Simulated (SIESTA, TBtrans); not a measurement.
# 1 layer of Cu in W(110), on the host's in-plane sites (relaxed at zero bias, lead layers held): electron transport, first of a series, part 3 of 3

How does the conductance change along a series of junctions, the first being 1 layer of Cu in W(110), on the host's in-plane sites (relaxed at zero bias, lead layers held)? The current runs along the third cell vector; the first and last atoms are layers of the leads.

SIESTA 5.4.2 and TBtrans 5.4.2; PBE, numerical atomic orbitals (DZP), PseudoDojo norm-conserving files converted to PSML; Green functions with half-infinite leads (the session's first sound run).

So far, conductance (G₀): step 5 (T(E) at 0 V, 14 atoms, case layers 1) 0.368. Also open channels of the lead: step 5 0.895.

In doubt: a PseudoDojo file used here is known to give poor structures and forces (steps 5, 7, 8, 9, 10, 11), which bears on pressures, cells, forces and phonons.

### 7. Transmission at zero bias, 14 atoms, case layers 2

This step: PBE, numerical atomic orbitals (DZP), PseudoDojo norm-conserving files converted to PSML; Hamiltonian of the periodic cell between leads' self-energies (TBtrans 5.4.2).

Contents of TBT.fdf:

```
TS.Voltage 0 eV
TBT.HS DEV.TSHS
%block TBT.k
  16 0 0 0.0
  0 18 0 0.0
  0 0 1 0.0
%endblock TBT.k
%block TBT.Contour.line
  from -1.02 eV to 1.02 eV
  delta 0.04 eV
  method mid-rule
%endblock TBT.Contour.line
TBT.T.Bulk true
TBT.DOS.Gf true
TBT.T.Eig 0
TBT.Elecs.Eta 0.0001 eV
%include DEV.fdf
```

Launch:

```sh
$ OMP_NUM_THREADS=1 mpirun -n 4 tbtrans TBT.fdf > s1.tbt0.out
```

The program printed:

```text
[set-up: chosen lines alone; mixer, timer, moment and ruler lines and repeats of a warning are left out throughout]
                           *  WELCOME TO TBtrans  *
reinit: Reading from file TBT.fdf
reinit: System Label: DEV
tbt: Number of transport k-points = 146
tbt: Electronic temperature (reference)             =  300.0000 K
tbt: No applied bias
tbt:           >> Electrodes <<
tbt: >> Left
tbt:   Chemical shift                               =    0.000000 eV
tbt:   Electronic temperature                       =  300.000000 K
[...]
tbt:   Chemical shift                               =    0.000000 eV
tbt:   Electronic temperature                       =  300.000000 K
tbt:   Electrode self-energy imaginary Eta          =  0.1000E-03 eV
ts:              >> TBtrans contour <<
 Left principal cell is perfect!
 Right principal cell is perfect!
Region (6): [A]-device
  [ 5 -- 10 ]
  [ 1 -- 4 ]
  [ 5 -- 8 ]
  [ 11 -- 14 ]
  [ 7 -- 10 ]
Region (3): [TRI] device region
tbt: [memory] sum of electrode and sparse: 9.239 MB
tbt: Estimated file size of DEV.TBT.nc: 7.651 MB
[...]
Currents (ensure entire Fermi function window):
Left -> Right, V [V] / I [A]:  0.00000     V /  0.00000     A
Left -> Right, V [V] / P [W]:  0.00000     V /  0.00000     W
```

Run time: 84 s. Hardware: 4 MPI ranks of Arm Neoverse V1, shared host; peak memory 0.21 GiB.

One spin. Transmission against energy, zero at the Fermi level:

energy (eV), transmission and a bar from the least value:
```
   -1.000      0.310 ##################
   -0.920      0.321 ####################
   -0.880      0.311 ###################
   -0.800      0.298 #################
   -0.720      0.276 #############
   -0.640      0.269 ############
   -0.600      0.261 ###########
   -0.520      0.234 ######
   -0.440      0.222 #####
   -0.360      0.202 #
   -0.320      0.194 
   -0.240      0.207 ##
   -0.160      0.213 ###
   -0.120      0.215 ###
   -0.040      0.215 ###
    0.000      0.230 ######
    0.040      0.230 ######
    0.120      0.247 ########
    0.160      0.247 ########
    0.240      0.235 #######
    0.320      0.249 #########
    0.360      0.256 ##########
    0.440      0.271 ############
    0.520      0.274 #############
    0.600      0.281 ##############
    0.640      0.293 ################
    0.720      0.335 ######################
    0.800      0.364 ###########################
    0.880      0.365 ###########################
    0.920      0.374 ############################
    1.000      0.383 ##############################
```

The conductance is 0.226 G0, 0.62 times that of the case layers 1. Per area that is a resistance of 0.00408 Ω µm², or 3.05 fΩ m² once the contact resistance of the lead's 0.8964 channels (thermal mean) is taken off.

### 8. T(E) at 0 V, 16 atoms, case layers 3

System of this step: 3 layers of Cu in W(110), on the host's in-plane sites as built, then relaxed. The cell holds 16 atoms: 13 W and 3 Cu. Cell: a = 3.180 Å, b = 2.754 Å, c = 34.290 Å, α = 90.0°, β = 90.0°, γ = 54.7°. Regions: left electrode layer, 4 atoms (4 W); scattering region, 8 atoms (5 W and 3 Cu); right electrode layer, 4 atoms (4 W). The structure's axis is c.

Changed here: layers 3. The self-consistent run for this step, of the same form as before, is left out; it ended after 34 cycles.

TBT.fdf is that of step 7.

Launch:

```sh
$ OMP_NUM_THREADS=1 mpirun -n 4 tbtrans TBT.fdf > s2.tbt0.out
```

The program printed:

```text
[set-up: chosen lines alone; mixer, timer, moment and ruler lines and repeats of a warning are left out throughout]
                           *  WELCOME TO TBtrans  *
reinit: Reading from file TBT.fdf
reinit: System Label: DEV
tbt: Number of transport k-points = 146
tbt: Electronic temperature (reference)             =  300.0000 K
tbt: No applied bias
tbt:           >> Electrodes <<
tbt: >> Left
tbt:   Chemical shift                               =    0.000000 eV
tbt:   Electronic temperature                       =  300.000000 K
[...]
tbt:   Electronic temperature                       =  300.000000 K
tbt:   Electrode self-energy imaginary Eta          =  0.1000E-03 eV
ts:              >> TBtrans contour <<
 Left principal cell is perfect!
 Right principal cell is perfect!
Region (8): [A]-device
  [ 5 -- 12 ]
  [ 1 -- 4 ]
  [ 5 -- 8 ]
  [ 13 -- 16 ]
  [ 9 -- 12 ]
Region (3): [TRI] device region
tbt: [memory] sum of electrode and sparse: 10.102 MB
tbt: Estimated file size of DEV.TBT.nc: 8.730 MB
[...]
Currents (ensure entire Fermi function window):
Left -> Right, V [V] / I [A]:  0.00000     V /  0.00000     A
Left -> Right, V [V] / P [W]:  0.00000     V /  0.00000     W
```

It took 88 s on 4 MPI ranks; peak memory 0.22 GiB.

One spin. Table of transmission by energy, zero at the Fermi level:

energy (eV), transmission and a bar from the least value:
```
   -1.000      0.265 ############
   -0.920      0.273 #############
   -0.880      0.275 #############
   -0.800      0.270 #############
   -0.720      0.234 #######
   -0.640      0.235 ########
   -0.600      0.234 #######
   -0.520      0.215 ####
   -0.440      0.222 ######
   -0.360      0.195 ##
   -0.320      0.198 ##
   -0.240      0.184 
   -0.160      0.186 
   -0.120      0.204 ###
   -0.040      0.222 ######
    0.000      0.238 ########
    0.040      0.242 #########
    0.080      0.253 ##########
    0.120      0.242 #########
    0.160      0.245 #########
    0.240      0.211 ####
    0.320      0.207 ###
    0.360      0.210 ####
    0.440      0.248 #########
    0.520      0.287 ###############
    0.600      0.299 #################
    0.640      0.296 #################
    0.720      0.303 ##################
    0.800      0.327 #####################
    0.880      0.349 ########################
    0.920      0.364 ###########################
    1.000      0.386 ##############################
```

The conductance is 0.234 G0, 0.64 times that of the case layers 1. Per area that is a resistance of 0.00394 Ω µm², or 2.92 fΩ m² once the contact resistance of the lead's 0.8964 channels (thermal mean) is taken off.

### 9. T(E) at 0 V, 16 atoms, case layers 4

System of this step: 4 layers of Cu in W(110), on the host's in-plane sites as built, then relaxed. The cell holds 16 atoms: 12 W and 4 Cu. Its edges and angles: a = 3.180 Å, b = 2.754 Å, c = 33.728 Å, α = 90.0°, β = 90.0°, γ = 54.7°. Regions: left electrode layer, 4 atoms (4 W); scattering region, 8 atoms (4 W and 4 Cu); right electrode layer, 4 atoms (4 W). The structure's axis is c.

Changed here: layers 4. The self-consistent run for this step, of the same form as before, is left out; it ended after 39 cycles.

TBT.fdf is that of step 8.

Launch:

```sh
$ OMP_NUM_THREADS=1 mpirun -n 4 tbtrans TBT.fdf > s3.tbt0.out
```

The program printed:

```text
[set-up: chosen lines alone; mixer, timer, moment and ruler lines and repeats of a warning are left out throughout]
                           *  WELCOME TO TBtrans  *
reinit: Reading from file TBT.fdf
reinit: System Label: DEV
tbt: Number of transport k-points = 146
tbt: Electronic temperature (reference)             =  300.0000 K
tbt: No applied bias
tbt:           >> Electrodes <<
tbt: >> Left
tbt:   Chemical shift                               =    0.000000 eV
tbt:   Electronic temperature                       =  300.000000 K
[...]
tbt:   Chemical shift                               =    0.000000 eV
tbt:   Electronic temperature                       =  300.000000 K
tbt:   Electrode self-energy imaginary Eta          =  0.1000E-03 eV
ts:              >> TBtrans contour <<
 Left principal cell is perfect!
 Right principal cell is perfect!
Region (8): [A]-device
  [ 5 -- 12 ]
  [ 1 -- 4 ]
  [ 5 -- 8 ]
  [ 13 -- 16 ]
  [ 9 -- 12 ]
Region (3): [TRI] device region
tbt: [memory] sum of electrode and sparse: 9.860 MB
tbt: Estimated file size of DEV.TBT.nc: 8.730 MB
[...]
Currents (ensure entire Fermi function window):
Left -> Right, V [V] / I [A]:  0.00000     V /  0.00000     A
Left -> Right, V [V] / P [W]:  0.00000     V /  0.00000     W
```

Wall time 86 s (4 MPI ranks); peak memory 0.23 GiB.

One spin. Table of transmission by energy, zero at the Fermi level:

```tsv
energy (eV)	transmission
-1.000	0.259
-0.960	0.257
-0.880	0.257
-0.840	0.249
-0.800	0.249
-0.760	0.260
-0.720	0.244
-0.680	0.237
-0.640	0.232
-0.560	0.237
-0.520	0.208
-0.440	0.201
-0.400	0.200
-0.360	0.194
-0.280	0.188
-0.240	0.191
-0.200	0.191
-0.120	0.217
-0.080	0.223
-0.040	0.219
0.000	0.212
0.040	0.217
0.080	0.220
0.120	0.220
0.200	0.242
0.240	0.241
0.280	0.246
0.360	0.240
0.400	0.241
0.440	0.246
0.520	0.270
0.560	0.276
0.640	0.294
0.680	0.302
0.720	0.312
0.800	0.325
0.840	0.335
0.880	0.341
0.960	0.363
1.000	0.372
```

The conductance is 0.216 G0, 0.59 times that of the case layers 1. Per area that is a resistance of 0.00426 Ω µm², or 3.24 fΩ m² once the contact resistance of the lead's 0.8964 channels (thermal mean) is taken off.

### 10. Transmission at zero bias, 18 atoms, case layers 6

System of this step: 6 layers of Cu in W(110), on the host's in-plane sites as built, then relaxed. The cell holds 18 atoms: 12 W and 6 Cu. Cell: a = 3.180 Å, b = 2.754 Å, c = 37.100 Å, α = 90.0°, β = 90.0°, γ = 54.7°. Regions: left electrode layer, 4 atoms (4 W); scattering region, 10 atoms (4 W and 6 Cu); right electrode layer, 4 atoms (4 W). The structure's axis is c.

Changed here: layers 6. The self-consistent run for this step, of the same form as before, is left out; it ended after 66 cycles.

TBT.fdf is that of step 9.

Launch:

```sh
$ OMP_NUM_THREADS=1 mpirun -n 4 tbtrans TBT.fdf > s4.tbt0.out
```

The program printed:

```text
[set-up: chosen lines alone; mixer, timer, moment and ruler lines and repeats of a warning are left out throughout]
                           *  WELCOME TO TBtrans  *
reinit: Reading from file TBT.fdf
reinit: System Label: DEV
tbt: Number of transport k-points = 146
tbt: Electronic temperature (reference)             =  300.0000 K
tbt: No applied bias
tbt:           >> Electrodes <<
tbt: >> Left
tbt:   Chemical shift                               =    0.000000 eV
tbt:   Electronic temperature                       =  300.000000 K
[...]
tbt:   Electronic temperature                       =  300.000000 K
tbt:   Electrode self-energy imaginary Eta          =  0.1000E-03 eV
ts:              >> TBtrans contour <<
 Left principal cell is perfect!
 Right principal cell is perfect!
Region (10): [A]-device
  [ 5 -- 14 ]
  [ 1 -- 4 ]
  [ 5 -- 8 ]
  [ 15 -- 18 ]
  [ 11 -- 14 ]
Region (3): [TRI] device region
tbt: [memory] sum of electrode and sparse: 10.460 MB
tbt: Estimated file size of DEV.TBT.nc: 9.810 MB
[...]
Currents (ensure entire Fermi function window):
Left -> Right, V [V] / I [A]:  0.00000     V /  0.00000     A
Left -> Right, V [V] / P [W]:  0.00000     V /  0.00000     W
```

Wall time 91 s (4 MPI ranks); peak memory 0.24 GiB.

One spin. Transmission against energy, zero at the Fermi level:

energy (eV), transmission and a bar from the least value:
```
   -1.000      0.238 ########
   -0.920      0.232 #######
   -0.880      0.234 ########
   -0.800      0.238 ########
   -0.720      0.224 ######
   -0.640      0.229 #######
   -0.600      0.237 ########
   -0.560      0.241 #########
   -0.520      0.221 ######
   -0.440      0.196 ##
   -0.360      0.183 
   -0.320      0.182 
   -0.240      0.187 #
   -0.160      0.183 
   -0.120      0.183 
   -0.040      0.198 ##
    0.000      0.213 #####
    0.040      0.225 ######
    0.120      0.231 #######
    0.160      0.221 ######
    0.240      0.215 #####
    0.320      0.239 ########
    0.360      0.244 #########
    0.440      0.295 #################
    0.520      0.301 ##################
    0.600      0.290 ################
    0.640      0.294 #################
    0.720      0.313 ###################
    0.800      0.329 ######################
    0.880      0.344 ########################
    0.920      0.347 ########################
    1.000      0.385 ##############################
```

The conductance is 0.211 G0, 0.57 times that of the case layers 1. The thermopower is negative, since T(E) rises through the Fermi level. Per area that is a resistance of 0.00437 Ω µm², or 3.34 fΩ m² once the contact resistance of the lead's 0.8964 channels (thermal mean) is taken off.

### 11. Transmission at zero bias, 20 atoms, case layers 8

System of this step: 8 layers of Cu in W(110), on the host's in-plane sites as built, then relaxed. The cell holds 20 atoms: 12 W and 8 Cu. Cell: a = 3.180 Å, b = 2.754 Å, c = 40.473 Å, α = 90.0°, β = 90.0°, γ = 54.7°. Regions: left electrode layer, 4 atoms (4 W); scattering region, 12 atoms (4 W and 8 Cu); right electrode layer, 4 atoms (4 W). The structure's axis is c.

Changed here: layers 8. The self-consistent run for this step, of the same form as before, is left out; it ended after 122 cycles.

TBT.fdf is that of step 10.

Launch:

```sh
$ OMP_NUM_THREADS=1 mpirun -n 4 tbtrans TBT.fdf > s5.tbt0.out
```

The program printed:

```text
[set-up: chosen lines alone; mixer, timer, moment and ruler lines and repeats of a warning are left out throughout]
                           *  WELCOME TO TBtrans  *
reinit: Reading from file TBT.fdf
reinit: System Label: DEV
tbt: Number of transport k-points = 146
tbt: Electronic temperature (reference)             =  300.0000 K
tbt: No applied bias
tbt:           >> Electrodes <<
tbt: >> Left
tbt:   Chemical shift                               =    0.000000 eV
tbt:   Electronic temperature                       =  300.000000 K
[...]
tbt:   Electronic temperature                       =  300.000000 K
tbt:   Electrode self-energy imaginary Eta          =  0.1000E-03 eV
ts:              >> TBtrans contour <<
 Left principal cell is perfect!
 Right principal cell is perfect!
Region (12): [A]-device
  [ 5 -- 16 ]
  [ 1 -- 4 ]
  [ 5 -- 8 ]
  [ 17 -- 20 ]
  [ 13 -- 16 ]
Region (4): [TRI] device region
tbt: [memory] sum of electrode and sparse: 11.044 MB
tbt: Estimated file size of DEV.TBT.nc: 10.889 MB
[...]
Currents (ensure entire Fermi function window):
Left -> Right, V [V] / I [A]:  0.00000     V /  0.00000     A
Left -> Right, V [V] / P [W]:  0.00000     V /  0.00000     W
```

The job ended after 92 s (4 MPI ranks; peak memory 0.24 GiB).

One spin. Transmission against energy, zero at the Fermi level:

energy (eV), transmission and a bar from the least value:
```
   -1.000      0.224 #######
   -0.960      0.219 ######
   -0.880      0.230 ########
   -0.840      0.230 ########
   -0.800      0.251 ###########
   -0.720      0.240 ##########
   -0.680      0.240 ##########
   -0.640      0.248 ###########
   -0.560      0.233 ########
   -0.520      0.210 #####
   -0.440      0.189 #
   -0.400      0.181 
   -0.360      0.182 
   -0.280      0.183 
   -0.240      0.188 #
   -0.200      0.189 #
   -0.120      0.215 #####
   -0.080      0.218 ######
   -0.040      0.216 ######
    0.000      0.212 #####
    0.040      0.220 ######
    0.080      0.233 ########
    0.120      0.235 #########
    0.200      0.233 ########
    0.240      0.219 ######
    0.280      0.215 ######
    0.360      0.218 ######
    0.400      0.236 #########
    0.440      0.237 #########
    0.520      0.235 #########
    0.560      0.248 ###########
    0.640      0.289 #################
    0.680      0.300 ###################
    0.720      0.311 #####################
    0.800      0.347 ###########################
    0.840      0.338 #########################
    0.880      0.351 ############################
    0.960      0.363 ##############################
    1.000      0.366 ##############################
```

The conductance is 0.217 G0, 0.59 times that of the case layers 1. Per area that is a resistance of 0.00425 Ω µm², or 3.23 fΩ m² once the contact resistance of the lead's 0.8964 channels (thermal mean) is taken off.

### 12. The series together

The series side by side:

```tsv
case	conductance (G₀)
layers 1	0.3677
layers 2	0.2262
layers 3	0.2339
layers 4	0.2164
layers 6	0.2110
layers 8	0.2169
```

The runs together. Table of transmission by energy, zero at the Fermi level:

```tsv
energy (eV)	layers 1	layers 2	layers 3	layers 4	layers 6	layers 8
-1.000	0.371	0.310	0.265	0.259	0.238	0.224
-0.920	0.349	0.321	0.273	0.260	0.232	0.222
-0.840	0.343	0.302	0.272	0.249	0.237	0.230
-0.760	0.342	0.290	0.245	0.260	0.226	0.247
-0.680	0.326	0.286	0.237	0.237	0.235	0.240
-0.600	0.308	0.261	0.234	0.234	0.237	0.233
-0.520	0.310	0.234	0.215	0.208	0.221	0.210
-0.440	0.314	0.222	0.222	0.201	0.196	0.189
-0.360	0.315	0.202	0.195	0.194	0.183	0.182
-0.280	0.321	0.196	0.187	0.188	0.180	0.183
-0.200	0.332	0.213	0.182	0.191	0.188	0.189
-0.120	0.351	0.215	0.204	0.217	0.183	0.215
-0.040	0.369	0.215	0.222	0.219	0.198	0.216
0.000	0.372	0.230	0.238	0.212	0.213	0.212
0.040	0.363	0.230	0.242	0.217	0.225	0.220
0.120	0.353	0.247	0.242	0.220	0.231	0.235
0.200	0.344	0.239	0.228	0.242	0.216	0.233
0.280	0.348	0.234	0.215	0.246	0.221	0.215
0.360	0.376	0.256	0.210	0.240	0.244	0.218
0.440	0.409	0.271	0.248	0.246	0.295	0.237
0.520	0.398	0.274	0.287	0.270	0.301	0.235
0.560	0.415	0.281	0.308	0.276	0.300	0.248
0.600	0.410	0.281	0.299	0.279	0.290	0.257
0.680	0.395	0.310	0.307	0.302	0.293	0.300
0.760	0.419	0.355	0.319	0.320	0.331	0.331
0.840	0.444	0.365	0.335	0.335	0.335	0.338
0.920	0.484	0.374	0.364	0.353	0.347	0.364
1.000	0.492	0.383	0.386	0.372	0.385	0.366
```

### 13. Trend over the series

This step: conductance over a series of junctions (SIESTA post-processed).

The members are gathered to read the trend.

The conductance by layers:

```tsv
layers	conductance (G0 = 2e²/h, a cell)
1.00	0.368
2.00	0.226
3.00	0.234
4.00	0.216
6.00	0.211
8.00	0.217
```

### 14. Results

| Property | Result |
| --- | --- |
| conductance, layers 1 | 0.368 G₀ |
| conductance, layers 8 | 0.217 G₀ |
| largest force component left on a free atom in the relaxation shown, at its settings | 0.0535 eV/Å |

What this shows: The conductance goes from 0.368 to 0.217 G0 as the number of layers goes from 1 to 8, not monotonically: its largest value, 0.368 G0, lies at 1 and its least, 0.211 G0, at 6. In the case layers 1 the junction passes 41 % of what the lead's channels allow. The transverse mesh and the energy step were not refined, so the conductance is not shown to be converged. The film keeps the host's in-plane lattice and layer stacking, a strained phase that need not be stable. bcc stacking is not the stable structure of Cu, so the film is a hypothetical or metastable phase. Spin-orbit coupling is left out. Of the session's 25 records, 14 are not shown: repeated electrode runs and relaxations, cycles of the same form as earlier ones, some side tests of settings, or summaries that rest on unsound runs.

[Logs are printed without paths, hosts, clocks, repeated set-up lines and the standing remarks that a program may print on its own settings, such as how far it seeks lower states.]

[Hosts, paths, dates, database ids (printed as entryN), source tags and the programs' standing remarks are cut or masked in the printed files.]

[The hand estimate by Mott's formula is printed only where it lies within 25 % of the full integral.]
